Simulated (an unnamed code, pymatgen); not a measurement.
**From a powder pattern to the unit cell**

Radiation: neutrons of λ = 1.494 Å. One phase. It contains Bi, Mn and V.

Calculated pattern (pymatgen): kinematic powder neutron diffraction, constant wavelength, bound coherent scattering lengths of natural elements, Lorentz factor 1/(sin² θ cos θ), nuclear scattering alone, isotropic B of 0.99 Å² (Bi), 1.34 Å² (Mn) and 1.19 Å² (V). Listed are the 25 strongest lines between 10° and 75°.

```csv
2θ (°),d (Å),I
12.146,7.0608,89.9
23.142,3.7242,27.4
24.431,3.5304,30.7
26.214,3.2941,100.0
32.958,2.6334,11.3
33.902,2.5622,32.1
35.245,2.4674,57.8
37.010,2.3536,8.5
41.450,2.1109,4.4
44.105,1.9896,3.7
49.022,1.8006,21.9
50.071,1.7652,9.6
50.386,1.7549,41.5
53.296,1.6655,10.4
53.942,1.6471,24.9
54.879,1.6210,45.2
55.849,1.5951,8.0
59.460,1.5063,20.8
61.255,1.4663,28.9
61.531,1.4603,12.1
63.873,1.4122,4.6
66.658,1.3596,3.5
70.494,1.2944,10.8
71.338,1.2811,19.1
74.529,1.2337,13.3
```

**Task.** Index the lines, give the cell and say what the absences tell of the space group.

A cell with tetragonal axes accounts for every line: 1/d² = (h² + k²)/a² + l²/c². Least squares over the listed lines gives 1/a² = 0.072098 and 1/c² = 0.020058 Å⁻².

```
2θ (°)  1/d² obs  hkl  1/d² calc
12.146   0.02006  001    0.02006
23.142   0.07210  100    0.07210
24.431   0.08023  002    0.08023
26.214   0.09216  101    0.09216
32.958   0.14420  110    0.14420
33.902   0.15233  102    0.15233
35.245   0.16425  111    0.16426
37.010   0.18053  003    0.18052
41.450   0.22443  112    0.22443
44.105   0.25263  103    0.25262
49.022   0.30845  201    0.30845
50.071   0.32093  004    0.32093
50.386   0.32471  113    0.32472
53.296   0.36049  210    0.36049
53.942   0.36863  202    0.36863
54.879   0.38054  211    0.38055
55.849   0.39303  104    0.39303
59.460   0.44073  212    0.44072
```

(The table shows the first 18 lines; the rest index alike.) Cell: a = 3.7242 Å, c = 7.0608 Å; volume 97.9 Å³.

In the true structure no condition holds for general hkl: the lattice is primitive. The space group sets no further condition on zones or rows. Absences alone leave P4, P-4, P4/m, P422, P4mm, P-42m, P-4m2 and P4/mmm; intensities must choose among them.

The lines alone don't give the cell's content. In the model, 1 formula unit of Mn4VBi fills the cell, 16.3 Å³ a site, density 8.13 g/cm³.

The pattern was computed from this structure, Mn4VBi, P4mm (no. 99):

```csv
site,atom,x,y,z
1a,Bi,0,0,0.7360
1a,Mn,0,0,0.3336
1b,Mn,1/2,1/2,0.6008
2c,Mn,0,1/2,0.0362
1b,V,1/2,1/2,0.2651
```

The structure is made up (other elements in a known structure type) and was relaxed with DFT (PBE) in that symmetry; it need not be stable.

Run times and hardware (Mn4VBi), all on 4 threads of Arm Neoverse V1, shared host:

| program | run | level | atoms | k-mesh | cutoff | wall time |
| --- | --- | --- | --- | --- | --- | --- |
| pymatgen | neutron powder pattern | – | – | – | – | 1.5 s |
| unnamed code | cell relaxation | PBE, spin-polarised | 6 | 7×7×4 | 420 eV | 3.8 min |

[Logs are printed without paths, hosts, clocks, repeated set-up lines and the standing remarks that a program may print on its own settings, such as how far it seeks lower states.]

[A formula made up here can match a known compound.]
